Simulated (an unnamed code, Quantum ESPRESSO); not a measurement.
# The valence band of La2AlCo2C as photoemission sees it

Wanted: projected DOS of La2AlCo2C, weighted into photoemission and X-ray emission spectra, at several levels of theory. Spin–orbit coupling is left out of the bands throughout.

Calculated with the unnamed code and Quantum ESPRESSO 7.5; DFT, LDA, plane-wave PAW, default files, scalar-relativistic, in the first sound run; inputs show where later runs differ.

## (1) The starting structure

The structure is orthorhombic, space group Immm (No. 71). Conventional cell: a = 4.184 Å, b = 6.116 Å, c = 9.091 Å, α = 90.00°, β = 90.00°, γ = 90.00°. Nearest to La lie 2 C at 2.71 Å. Co has 1 C at 1.79 Å and 2 Al at 2.44 Å nearest. Nearest to Al lie 4 Co at 2.44 Å. Nearest to C lie 2 Co at 1.79 Å and 4 La at 2.71 Å. Farther neighbours are not listed.

## (2) Self-consistent run, DOS and bands

First the ground state, then the DOS by atom and shell, which the cross sections turn into spectra. The DOS is taken on a denser mesh than the density.

Input file input.yaml:

```yaml
crystal:
  lattice:
    - [-2.09205, 3.05805, 4.5455]
    - [2.09205, -3.05805, 4.5455]
    - [2.09205, 3.05805, -4.5455]
  atoms:
    - { symbol: La, position: [0.81077, 0.31077, 0.5] }
    - { symbol: La, position: [0.18923, 0.68923, 0.5] }
    - { symbol: Co, position: [0.70668, 0.0, 0.70668], spin: 2.0 }
    - { symbol: Co, position: [0.29332, 0.0, 0.29332], spin: 2.0 }
    - { symbol: Al, position: [0.5, 0.5, 0.0] }
    - { symbol: C, position: [0.0, 0.0, 0.0] }
magnetization:
  spin_polarized: true
kpoints:
  mp_grid: { grid: [10, 10, 10] }
  band_path:
    path:
      - [[0.0, 0.0, 0.0], [0.5, 0.5, -0.5], [0.302957, 0.697043, -0.302957]]
      - [[-0.302957, 0.302957, 0.302957], [0.0, 0.0, 0.0], [0.363153, -0.363153, 0.363153]]
      - [[0.636847, 0.363153, -0.363153], [0.5, 0.5, -0.5]]
      - [[0.0, 0.0, 0.0], [0.0, 0.5, 0.0], [0.25, 0.25, 0.25], [0.5, 0.0, 0.0], [0.0, 0.0, 0.0]]
    npoints: 10
scf:
  occupations: { method: fermi_dirac, width: 0.05 }
  n_extra_bands: 16
hamiltonian:
  xc: lda
  pseudopotentials: { kind: paw }
output:
  forces: true
  stress: true
  dos:
    projected: true
    de: 0.05
    e_range: [-30, 12]
    nscf_kmesh: { grid: [16, 16, 16] }
  fatbands: true
  write_density: true
  write_potential: true
  elf: true
  volumetric_format: npy
```

Launch:

```bash
$ dft run input.yaml --threads 4 --pin off --max-ram 8192MiB --backend cpu --events-out ev --progress --plain --runs-dir out
```

Numbers of over 12 decimals in the logs are rounded to 6 here.

The log of the run:

```text
La: projections on atomic orbitals take those of the free atom [Kr 4d10] 4f0 5s2 5p6 5d1 6s2, of charge +0.00 (hamiltonian.pseudopotentials.projection_atoms); the dataset's partial waves leave at most 1.9e-5 of an orbital's norm unspanned inside its sphere
scf.n_extra_bands = 16 over 32 filled bands (N_el = 63.0): the run solves 48 bands
Engine: dft, aarch64-unknown-linux-gnu
Pseudopotentials: kind: paw
Pseudopotential: La, paw, valence charge 11, recommended cutoff 420 eV (normal), La.paw
Pseudopotential: Co, paw, valence charge 17, recommended cutoff 420 eV (normal), Co.paw
Pseudopotential: Al, paw, valence charge 3, recommended cutoff 420 eV (normal), Al.paw
Pseudopotential: C, paw, valence charge 4, recommended cutoff 420 eV (normal), C.paw
Functional definition: SPW92
  exchange = slater_x
  correlation = pw_c
Crystal: 6 atoms, lattice volume = 116.321 Å³
Basis set: ecut = 420 eV, 2263 PW (Γ)
Bands: 48, of which v1, the nominal top of the filled ones, is band 32 counted from 1 (31 counted from 0)
Symmetry: 8 space group operations
Space group: Immm (ITA 71), of the structure as read, at distance tolerance 4.9e-5 Å
Magnetic group: BNS 71.533 (UNI 631), of the structure as read, at distance tolerance 4.9e-5 Å
k-points: 171 of 1000
Non-local potential: La, projectors of the file, l = 0: 3, l = 1: 2, l = 2: 2, l = 3: 3
Non-local potential: Co, projectors of the file, l = 0: 3, l = 1: 2, l = 2: 3, l = 3: 1
Non-local potential: Al, projectors of the file, l = 0: 2, l = 1: 2, l = 2: 1
Non-local potential: C, projectors of the file, l = 0: 2, l = 1: 2, l = 2: 1
PAW form: soft (Blöchl's): semilocal exchange-correlation on the pseudo side does not see the compensation charge
PAW frozen core: La, regenerated for the run's functional, and the local potential with it (the file was generated under x = pbe(κ = 0.804, μ = 0.219515), c = pbe(β = 0.066725))
PAW frozen core: Co, regenerated for the run's functional, and the local potential with it (the file was generated under x = pbe(κ = 0.804, μ = 0.219515), c = pbe(β = 0.066725))
PAW frozen core: Al, regenerated for the run's functional, and the local potential with it (the file was generated under x = pbe(κ = 0.804, μ = 0.219515), c = pbe(β = 0.066725))
PAW frozen core: C, regenerated for the run's functional, and the local potential with it (the file was generated under x = pbe(κ = 0.804, μ = 0.219515), c = pbe(β = 0.066725))
PAW one-centre angular grid: La, 590 points (default); XC on 64 Gauss nodes
PAW one-centre angular grid: Co, 590 points (default); XC on 64 Gauss nodes
PAW one-centre angular grid: Al, 110 points (default); XC on 64 Gauss nodes
PAW one-centre angular grid: C, 110 points (default); XC on 64 Gauss nodes
Initial density: superposition of atomic densities (chi_scale 0.1, normalization cell, long waves kept (reshape's long-wave potential 0.00 eV rms))
Starting moments: Σ|m| = 4 μB on 2 of 6 sites
Initial wavefunctions: pseudopotential atomic-orbital guess
Functional: x = slater, c = lda
SCF iter   1: F=—  HF=-23039.562079 eV  |F-HF|=—  |Δ(HF+E_count)|=         —  Δρ=1.64e-1 (↑1.64e-1 ↓3.12e-2)  dr2=1.86e1  dr2_m=8.41e0  M=0.459 μB ∫|m|=1.353 μB  β_m=0.30  ethr=3.10e-3  ⟨swp⟩=5.0  Hψ=66421  notcnv=0
Mixer restart at iter 1: flushing history
preconditioner: auto → Kerker (q_TF=auto, 2.463 Å⁻¹)  [metal: Δε(μ)=0.001 eV  Ē_g=8.409 eV  σ=0.050 eV  W_gap=0.00  n_scr=28 (ndim 8)  ℏωp=22.6 eV  f_vac=0.000  D(μ)=3.99/eV (n_scr^D=32)]
spin=Collinear: Kerker preconditioning applied to the charge; magnetization (m = ρ↑ − ρ↓) channel mixes plain (no charge-response kernel on spin).
SCF iter   2: F=—  HF=-23032.664628 eV  |F-HF|=—  |Δ(HF+E_count)|=    6.90e0  Δρ=8.51e-2 (↑6.13e-2 ↓8.51e-2)  dr2=1.32e0  dr2_m=5.55e0  M=0.372 μB ∫|m|=0.843 μB  β_m=0.37  ethr=3.10e-3  ⟨swp⟩=3.3  Hψ=38003  notcnv=0  defer=2155
SCF iter   3: F=—  HF=-23034.110003 eV  |F-HF|=—  |Δ(HF+E_count)|=    1.45e0  Δρ=5.64e-2 (↑4.48e-2 ↓5.64e-2)  dr2=8.75e-1  dr2_m=2.65e0  M=0.294 μB ∫|m|=0.717 μB  β_m=0.60  ethr=2.09e-3  ⟨swp⟩=2.1  Hψ=27003  notcnv=0  defer=2308
SCF iter   4: F=—  HF=-23035.707583 eV  |F-HF|=—  |Δ(HF+E_count)|=    1.60e0  Δρ=3.25e-2 (↑6.38e-3 ↓3.25e-2)  dr2=1.99e0  dr2_m=1.94e-1  M=0.081 μB ∫|m|=0.267 μB  β_m=0.72  ethr=1.39e-3  ⟨swp⟩=3.0  Hψ=27004  notcnv=0  defer=2308
SCF iter   5: F=—  HF=-23035.510772 eV  |F-HF|=—  |Δ(HF+E_count)|=   1.97e-1  Δρ=1.50e-2 (↑1.50e-2 ↓1.11e-2)  dr2=4.71e-1  dr2_m=4.30e-3  M=-0.011 μB ∫|m|=0.030 μB  β_m=0.86  ethr=1.39e-3  ⟨swp⟩=3.7  Hψ=30088  notcnv=0  defer=2398
SCF iter   6: F=—  HF=-23035.670518 eV  |F-HF|=—  |Δ(HF+E_count)|=   1.60e-1  Δρ=9.52e-3 (↑9.40e-3 ↓9.52e-3)  dr2=3.01e-1  dr2_m=4.70e-5  M=0.002 μB ∫|m|=0.009 μB  β_m=0.93  ethr=7.47e-4  ⟨swp⟩=2.1  Hψ=21588  notcnv=0  defer=2375
SCF iter   7: F=—  HF=-23035.713524 eV  |F-HF|=—  |Δ(HF+E_count)|=   4.30e-2  Δρ=4.42e-4 (↑4.10e-4 ↓4.42e-4)  dr2=5.96e-4  dr2_m=5.63e-5  M=0.004 μB ∫|m|=0.005 μB  β_m=0.96  ethr=4.79e-4  ⟨swp⟩=2.1  Hψ=24503  notcnv=0  defer=2375
SCF iter   8: F=—  HF=-23035.713451 eV  |F-HF|=—  |Δ(HF+E_count)|=   7.29e-5  Δρ=2.81e-4 (↑2.81e-4 ↓1.95e-4)  dr2=2.98e-4  dr2_m=4.16e-6  M=0.001 μB ∫|m|=0.002 μB  β_m=0.98  ethr=9.46e-7  ⟨swp⟩=2.3  Hψ=32971  notcnv=0  defer=2379
SCF iter   9: F=—  HF=-23035.713483 eV  |F-HF|=—  |Δ(HF+E_count)|=   3.16e-5  Δρ=2.99e-4 (↑2.99e-4 ↓2.70e-4)  dr2=3.22e-4  dr2_m=2.90e-7  M=0.000 μB ∫|m|=0.000 μB  β_m=0.99  ethr=4.74e-7  ⟨swp⟩=1.0  Hψ=16428  notcnv=0  defer=2352
SCF iter  10: F=—  HF=-23035.713485 eV  |F-HF|=—  |Δ(HF+E_count)|=   2.60e-6  Δρ=1.50e-5 (↑1.50e-5 ↓1.41e-5)  dr2=1.69e-6  dr2_m=3.35e-8  M=0.000 μB ∫|m|=0.000 μB  β_m=1.00  ethr=4.74e-7  ⟨swp⟩=2.0  Hψ=20977  notcnv=0  defer=2360
SCF iter  11: F=—  HF=-23035.713485 eV  |F-HF|=—  |Δ(HF+E_count)|=   3.19e-7  Δρ=2.67e-5 (↑2.67e-5 ↓2.60e-5)  dr2=2.61e-6  dr2_m=4.35e-10  M=0.000 μB ∫|m|=0.000 μB  β_m=1.00  ethr=2.68e-9  ⟨swp⟩=2.0  Hψ=27464  notcnv=0  defer=2363
SCF iter  12: F=—  HF=-23035.713485 eV  |F-HF|=—  |Δ(HF+E_count)|=   9.51e-8  Δρ=1.58e-5 (↑1.43e-5 ↓1.58e-5)  dr2=7.48e-7  dr2_m=6.53e-10  M=-0.000 μB ∫|m|=0.000 μB  β_m=0.83  ethr=2.68e-9  ⟨swp⟩=2.0  Hψ=21303  notcnv=0  defer=2361
SCF iter  13: F=—  HF=-23035.713485 eV  |F-HF|=—  |Δ(HF+E_count)|=   1.88e-8  Δρ=7.40e-6 (↑6.48e-6 ↓7.40e-6)  dr2=1.63e-7  dr2_m=2.28e-10  M=-0.000 μB ∫|m|=0.000 μB  β_m=0.91  ethr=1.19e-9  ⟨swp⟩=2.1  Hψ=18803  notcnv=0  defer=2360
SCF iter  14: F=—  HF=-23035.713485 eV  |F-HF|=—  |Δ(HF+E_count)|=   1.15e-9  Δρ=3.29e-6 (↑2.83e-6 ↓3.29e-6)  dr2=3.25e-8  dr2_m=5.84e-11  M=-0.000 μB ∫|m|=0.000 μB  β_m=0.75  ethr=2.59e-10  ⟨swp⟩=2.1  Hψ=20139  notcnv=0  defer=2361
SCF iter  15: F=-23035.713485 eV  HF=-23035.713485 eV  |F-HF|=9.09e-10  |Δ(HF+E_count)|=   1.12e-9  Δρ=6.10e-7 (↑6.10e-7 ↓4.27e-7)  dr2=1.04e-9  dr2_m=9.10e-12  M=-0.000 μB ∫|m|=0.000 μB  ethr=5.16e-11  ⟨swp⟩=13.2  Hψ=110394  notcnv=0
SCF 1 converged in 15 iterations: F = -23035.713485 eV  dr2 = 1.04e-9
  greatest PAW one-centre occupation: 1.001 electrons in one spin orbital (limit 2), on the Co atom at site 3 (counted from 0), in its partial waves of l = 1
WARN: the starting moments were not kept: the SCF closed with an absolute magnetisation of 6.9e-6 μB, where they sum to 4 μB in size (2 sites). That is at most 0.1 of that sum. Measured as dr2_m measures the in/out step, that magnetisation stands 2.8e-11 eV from none, at or under the dr2_threshold of 1.0e-7 eV: it is no larger than a step whose dr2_m would equal this threshold. The system may hold no moment; this SCF [...]
NSCF: frozen V_eff on 94 k-points
NSCF: frozen V_eff on 621 k-points
SCF converged after 15 iterations
Magnetization: -0.0000 μB (31.5000 up, 31.5000 down)
Absolute magnetization: 0.0000 μB (∫|ρ↑−ρ↓|, with the PAW one-centre terms)
Spin contamination: 0.0000 ħ² per cell (⟨S²⟩ above its minimum at these occupations)
Per-site moments (μB) at R_I (Å): [(1.9834201402142502e-7, 1.117264), (1.9834201401470382e-7, 1.117264), (-2.079738081600718e-6, 0.740014), (-2.079738081672033e-6, 0.740014), (1.3077584096605337e-7, 1.008270), (2.158343494850471e-7, 0.740014)]
Free energy (F): -23035.713485 eV
Harris-Foulkes:  -23035.713485 eV  (|F-HF|=9.09e-10)
Internal energy: -23035.679534 eV  (E = F + TS)
E sigma→0 (E₀):  -23035.696510 eV
Entropy (-TS):   -0.033950 eV (-5.658 meV/atom)
Fermi energy:    11.769126 eV
--- Per-component energies (eV) ---
  E_band       = -738.432997
  E_kinetic    = 1405.910799
  E_local      = -9491.615614  (includes V_loc(G=0)·N_el)
  E_nonlocal   = 1154.411965
  E_hartree    = 4055.234963
  E_xc         = -678.896315
  E_vxc        = -792.506769  (∫ρ·V_xc dr)
  E_paw        = -13927.734090  (= ΣΔE_a)
  E_vpaw       = -1125.099506  (= ΣTr[D̂ρ^β])
  E_aug_tail   = 0.000073  (compensation charges beyond the density's cutoff)
  E_ewald      = -5554.591798
  E_core_change = 1.600483  (= ΣΔE_core)
  E_smearing   = -0.033950  (= −TS)
  E_closure    = 0.000000  (closes the sum)
  Σ components = -23035.713485   (vs F -23035.713485, Δ=0.00e0)
--- Forces (eV/Å), atoms counted from 1 ---
  atom   1  La     0.00000000     0.00000000     0.01084961
  atom   2  La     0.00000000     0.00000000    -0.01084961
  atom   3  Co     0.00000000     0.58469747     0.00000000
  atom   4  Co     0.00000000    -0.58469747     0.00000000
  atom   5  Al     0.00000000     0.00000000     0.00000000
  atom   6  C      0.00000000     0.00000000     0.00000000
  max |Σ_I F_I| component: 1.11e-16 eV/Å
--- Stress (GPa, compression-positive) ---
       -6.593275       0.000000       0.000000
        0.000000      -9.784371       0.000000
        0.000000       0.000000      -6.786788
  P = ⅓ Tr σ = -7.7215 GPa (-77.215 kbar)
--- Band table (eV; the first three rows and the last of 342) ---
  k-point 0 ↑: bands = [... 28 lower, 10.6371, 10.6408, 10.6725, 11.2715, 11.9872, 12.5105, 13.4143, 13.5033, ... 12 higher]
  k-point 1 ↑: bands = [... 28 lower, 10.5757, 10.6398, 10.9813, 11.3644, 12.0518, 12.4023, 13.2190, 13.4801, ... 12 higher]
  k-point 2 ↑: bands = [... 28 lower, 10.6226, 10.7157, 11.3407, 11.6032, 11.9443, 12.2618, 12.6810, 13.2382, ... 12 higher]
  k-point 170 ↓: bands = [... 28 lower, 10.5458, 10.6223, 10.6696, 12.1686, 12.2370, 12.5044, 13.4234, 13.4302, ... 12 higher]
```

Elapsed: 1.7 min, on 4 threads of Arm Neoverse V2, shared host; peak memory 2.8 GiB; 6.6 min of CPU time.

This step gave:

```
free energy                                    : -23035.7135 eV
energy at zero smearing                        : -23035.6965 eV
smearing term TS                               : 0.03395 eV
Fermi energy                                   : 11.77 eV
symmetry operations                            : 8
pressure                                       : -7.721 GPa
zero of energy                                 : Fermi level
share of occupied states in no projected shell : 0.0073 of the occupied states in the window
DOS at the Fermi level                         : 3.713 states/eV/cell
```

Electronic bands along the path, in eV, zero at the Fermi level; # counts the bands kept:

```tsv
point	up #15	up #16	up #17	up #18	down #15	down #16	down #17	down #18
Γ	-1.09	-0.49	0.22	0.74	-1.09	-0.49	0.22	0.74
halfway	-1.06	-0.28	0.85	1.16	-1.06	-0.28	0.85	1.16
X	-1.10	0.40	0.47	0.74	-1.10	0.40	0.47	0.74
halfway	-1.09	0.17	0.37	0.50	-1.09	0.17	0.37	0.50
F2	-0.77	-0.21	0.04	0.28	-0.77	-0.21	0.04	0.28
jump to Σ0	-0.77	-0.21	0.04	0.28	-0.77	-0.21	0.04	0.28
halfway	-0.70	-0.03	0.01	0.27	-0.70	-0.03	0.01	0.27
Γ	-1.09	-0.49	0.22	0.74	-1.09	-0.49	0.22	0.74
halfway	-0.24	-0.21	0.60	0.81	-0.24	-0.21	0.60	0.81
Y0	-0.21	0.46	0.64	0.74	-0.21	0.46	0.64	0.74
jump to U0	-0.21	0.46	0.64	0.74	-0.21	0.46	0.64	0.74
halfway	-0.71	0.50	0.52	0.67	-0.71	0.50	0.52	0.67
X	-1.10	0.40	0.47	0.74	-1.10	0.40	0.47	0.74
jump to Γ	-1.09	-0.49	0.22	0.74	-1.09	-0.49	0.22	0.74
halfway	-0.89	-0.11	0.25	0.36	-0.89	-0.11	0.25	0.36
R	-0.81	-0.74	0.30	0.40	-0.81	-0.74	0.30	0.40
halfway	-1.08	-0.17	0.29	0.52	-1.08	-0.17	0.29	0.52
W	-0.63	0.50	0.59	0.70	-0.63	0.50	0.59	0.70
halfway	-0.56	0.16	0.41	0.49	-0.56	0.16	0.41	0.49
S	-0.12	0.22	0.26	0.64	-0.12	0.22	0.26	0.64
halfway	-0.60	-0.26	0.55	0.87	-0.60	-0.26	0.55	0.87
Γ	-1.09	-0.49	0.22	0.74	-1.09	-0.49	0.22	0.74
```

Of the projections kept (La s, La d, La f, Co s, Co d, Al s, Al p, C s, C p, not projected), the largest for each band there; the rest of the weight can lie on other orbitals:

```tsv
point	up #15	up #16	up #17	up #18	down #15	down #16	down #17	down #18
Γ	Co d 0.97	La d 0.39	La d 0.71	La d 0.87	Co d 0.97	La d 0.39	La d 0.71	La d 0.87
X	Co d 0.95	La d 0.27	La d 0.53	La d 0.63	Co d 0.95	La d 0.27	La d 0.53	La d 0.63
F2	Co d 0.35	Co d 0.36	La d 0.36	La d 0.75	Co d 0.35	Co d 0.36	La d 0.36	La d 0.75
Σ0	Co d 0.35	Co d 0.36	La d 0.36	La d 0.75	Co d 0.35	Co d 0.36	La d 0.36	La d 0.75
Γ	Co d 0.97	La d 0.39	La d 0.71	La d 0.87	Co d 0.97	La d 0.39	La d 0.71	La d 0.87
Y0	Co d 0.52	La d 0.46	La d 0.54	La d 0.47	Co d 0.52	La d 0.46	La d 0.54	La d 0.47
```

The DOS has structure finer than the step of the table below, so its rows give means over 0.5 eV, whole bins alone (the curve runs from -18.3 to 1.98 eV). Peaks (eV: height): total -16.73: 11.9, -16.02: 14.3, -15.82: 18.5, -1.43: 15.6; Co 3d -3.62: 3.09, -1.23: 13.0, 0.38: 3.50; La 5d -9.82: 1.28, -1.62: 2.00, 0.47: 4.19, 1.77: 2.13; C 2p -4.22: 2.10, -3.62: 2.99, -0.82: 0.573, 0.47: 0.907; Al 3p -2.52: 1.63, -2.33: 1.55, -0.62: 0.746, 0.57: 0.733.

* holds the states left over by the projection beside any projected weight of its own, shared among the starred shells. Table of DOS by E, zero at the Fermi level; means over each step; 7 of 13 lines; values in states/eV/cell:

```tsv
E (eV)	total	Co 3d	La 5d	C 2p	Al 3p	C 2s	Co 4s
-17.5	0	0	0	0	0	0	0
-17.0	2.27	0.00592	0.0279	0.0147	0.0364	0.0622	0.0669
-16.5	9.47	0.0193	0.111	0.133	0.128	0.0847	0.0876
-16.0	11.8	0.0245	0.101	0.0825	0.0453	0.0144	0.0210
-15.5	0.464	0.00127	0.00451	0.00116	0.00221	1.1e-4	0.00142
-15.0	0	0	0	0	0	0	0
-14.5	0	0	0	0	0	0	0
-14.0	0	0	0	0	0	0	0
-13.5	0	0	0	0	0	0	0
-13.0	0	0	0	0	0	0	0
-12.5	0	0	0	0	0	0	0
-12.0	0	0	0	0	0	0	0
-11.5	0	0	0	0	0	0	0
-11.0	0	0	0	0	0	0	0
-10.5	0.00843	6.1e-4	3.1e-4	0	7.8e-6	0.00451	9.8e-4
-10.0	3.75	0.293	0.391	3.1e-4	0.0184	2.18	0.318
-9.5	0.237	0.0185	0.0319	1.2e-5	9.2e-4	0.139	0.0185
-9.0	0	0	0	0	0	0	0
-8.5	0	0	0	0	0	0	0
-8.0	0	0	0	0	0	0	0
-7.5	0	0	0	0	0	0	0
-7.0	0	0	0	0	0	0	0
-6.5	0.294	0.0178	0.0378	0.0276	0.00192	0.00323	0.0857
-6.0	1.86	0.119	0.255	0.128	0.0393	0.0490	0.422
-5.5	1.31	0.140	0.207	0.127	0.0699	0.0178	0.195
-5.0	0.816	0.137	0.138	0.0672	0.0275	0.00580	0.0414
-4.5	1.76	0.484	0.203	0.572	0.0739	0.00495	0.110
-4.0	3.40	1.18	0.381	1.27	0.0941	0.00346	0.109
-3.5	5.30	1.97	0.646	1.92	0.137	0.00327	0.0253
-3.0	2.71	1.19	0.317	0.533	0.339	0.0155	0.114
-2.5	6.00	3.10	0.771	0.196	1.21	0.0371	0.278
-2.0	6.84	4.32	1.07	0.215	0.645	0.0267	0.171
-1.5	13.7	10.4	1.62	0.248	0.410	0.0470	0.242
-1.0	8.29	6.06	0.789	0.393	0.360	0.0333	0.0741
-0.5	4.01	1.71	0.904	0.257	0.622	0.0126	0.0306
0.0	4.20	1.56	1.41	0.282	0.457	0.0175	0.0332
0.5	8.56	2.49	3.49	0.665	0.631	0.0166	0.0583
1.0	3.63	0.675	1.66	0.140	0.218	0.0162	0.0276
1.5	8.28	0.597	1.79	0.171	0.208	0.0136	0.0552
```

Simulated valence spectra by photon energy, shown to 13 eV, since a deeper line would dwarf them at some energies; the 100 % can be that line's tail at the edge; this run's widths, added to any smearing of the DOS itself: Gaussian 0.3 eV, Lorentzian 0.2 eV plus 0.05 an eV of depth. Table of intensity by binding energy, zero at the Fermi level; values in % of the maximum within 13 eV:

```tsv
binding energy (eV)	21.2 eV	40.8 eV	150 eV	1486.7 eV	5950 eV
-1	2.14	1.55	1.34	1.77	3.38
0	26.3	13.4	10.7	16.3	25.1
1	70.2	66.0	64.1	65.2	65.7
2	67.7	54.9	51.5	57.5	70.2
3	41.2	24.5	18.5	22.0	34.1
4	53.3	24.9	14.6	19.0	34.4
5	13.9	6.42	3.78	8.45	24.5
6	11.9	4.93	2.49	9.87	38.8
7	2.23	1.22	0.673	2.23	9.56
8	1.36	0.939	0.490	1.81	8.48
9	2.68	1.86	0.897	3.19	13.2
10	12.6	8.34	4.04	11.9	38.8
11	1.68	1.49	0.622	3.46	18.4
12	-	1.03	0.304	3.66	23.8
```

Maxima picked by a test of local sharpness, so broad peaks and shoulders can be missing; peaks within 0.45 eV of a curve's cut are left out. Valence peaks, by row:

```tsv
photon energy (eV)	binding energy (eV)	height (% of the maximum within 13 eV)	main shell	its share (%)
21.2	9.9	13.59	C 2s	48.54
21.2	3.6	72.82	C 2p	60.49
21.2	1.5	100	Co 3d	45.52
40.8	16.2	33.9	La 5p	96.26
40.8	9.9	8.876	C 2s	67.76
40.8	3.6	34.65	Co 3d	50.02
40.8	1.4	100	Co 3d	88.48
150	16.25	4.429	La 5p	90.99
150	9.9	4.293	C 2s	57.42
150	3.6	21	Co 3d	89.88
150	1.35	100	Co 3d	96.61
1487	16.2	167.9	La 5p	99.09
1487	9.9	12.6	C 2s	48.66
1487	5.85	10.28	Al 3s	30.56
1487	3.6	25.93	Co 3d	59.26
1487	1.4	100	Co 3d	78.46
5950	16.2	1189	La 5p	99.57
5950	9.9	40.17	C 2s	33.03
5950	5.9	39.65	Co 4s	32.76
5950	3.65	41.87	La 5d	37.98
5950	1.5	100	Co 3d	38.81
```

Shapes are the site's partial DOS without matrix elements, which overweights lines from ligand s bands. The intensity by emission energy less the core level's binding energy, zero at the Fermi level; read off at these points; 7 of 10 lines; values in % of the unpolarised maximum:

```tsv
emission energy less the core level's binding energy (eV)	Co L-alpha	Al K-beta	Al K-beta, E along x	Al K-beta, E along y	Al K-beta, E along z	Al L2,3	C K
-18.0	0.117	1.45	0.885	1.62	1.83	0.328	0.591
-17.0	0.203	4.79	2.66	5.49	6.22	1.46	2.68
-16.0	0.258	4.91	2.88	5.31	6.53	1.29	3.55
-15.0	0.190	1.65	1.19	1.64	2.13	0.355	0.883
-14.0	0.186	0.718	0.579	0.727	0.846	0.217	0.329
-13.0	0.223	0.506	0.479	0.508	0.529	0.218	0.224
-12.0	0.306	0.482	0.521	0.487	0.435	0.265	0.206
-11.0	0.593	0.638	0.754	0.708	0.448	0.378	0.227
-10.0	1.58	1.24	1.54	1.59	0.582	0.687	0.289
-9.0	0.929	0.945	1.27	0.986	0.575	0.907	0.394
-8.0	0.790	1.06	1.60	0.891	0.697	1.92	0.641
-7.0	1.24	1.95	3.60	1.27	0.987	10.9	1.78
-6.0	2.88	5.99	14.0	2.35	1.64	91.8	8.28
-5.0	6.40	9.74	19.5	6.23	3.43	75.3	18.1
-4.0	19.0	20.1	24.2	22.3	13.7	35.6	88.2
-3.0	31.0	62.7	75.0	72.6	40.4	7.94	53.0
-2.6	43.2	92.5	117	83.5	77.0	6.13	27.2
-2.4	52.2	99.4	125	79.6	93.7	6.79	22.0
-2.3	57.3	99.6	124	76.3	98.7	7.37	20.7
-2.0	75.0	89.6	107	65.4	96.7	9.73	19.3
-1.4	99.6	63.3	75.0	54.3	60.4	14.0	21.7
-1.0	80.2	60.8	68.3	54.9	58.7	13.8	25.2
0.0	18.3	37.2	26.2	33.6	48.3	1.92	8.12
1.0	3.67	5.29	4.58	4.73	6.05	0.308	0.702
```

Table of broadened DOS, unweighted empty DOS by E, zero at the Fermi level:

```tsv
E (eV)	broadened DOS, unweighted empty DOS (states/eV/cell)
-0.925	4.7e-5
-0.825	3.3e-4
-0.725	0.00189
-0.625	0.00901
-0.525	0.0355
-0.425	0.117
-0.325	0.321
-0.225	0.746
-0.125	1.48
-0.025	2.56
0.075	3.90
0.175	5.35
0.275	6.68
0.375	7.62
0.475	7.97
0.575	7.70
0.675	6.93
0.775	5.92
0.875	4.94
0.975	4.20
1.075	3.87
1.175	4.05
1.275	4.83
1.375	6.25
```

(Part 1 of 5 ends here.)

[Logs are printed without paths, hosts, clocks, repeated set-up lines and the standing remarks that a program may print on its own settings, such as how far it seeks lower states.]

[Hosts, paths, dates, database ids (printed as entryN), source tags and the programs' standing remarks are cut or masked in the printed files.]

[Maps of the electrostatic potential energy from the unnamed code leave out the sawtooth potential of an applied field or a dipole correction, so their vacuum need not be flat; work functions include it.]

[Peak lists hold at most the 14 tallest peaks of each spectrum; further lines can be left out.]
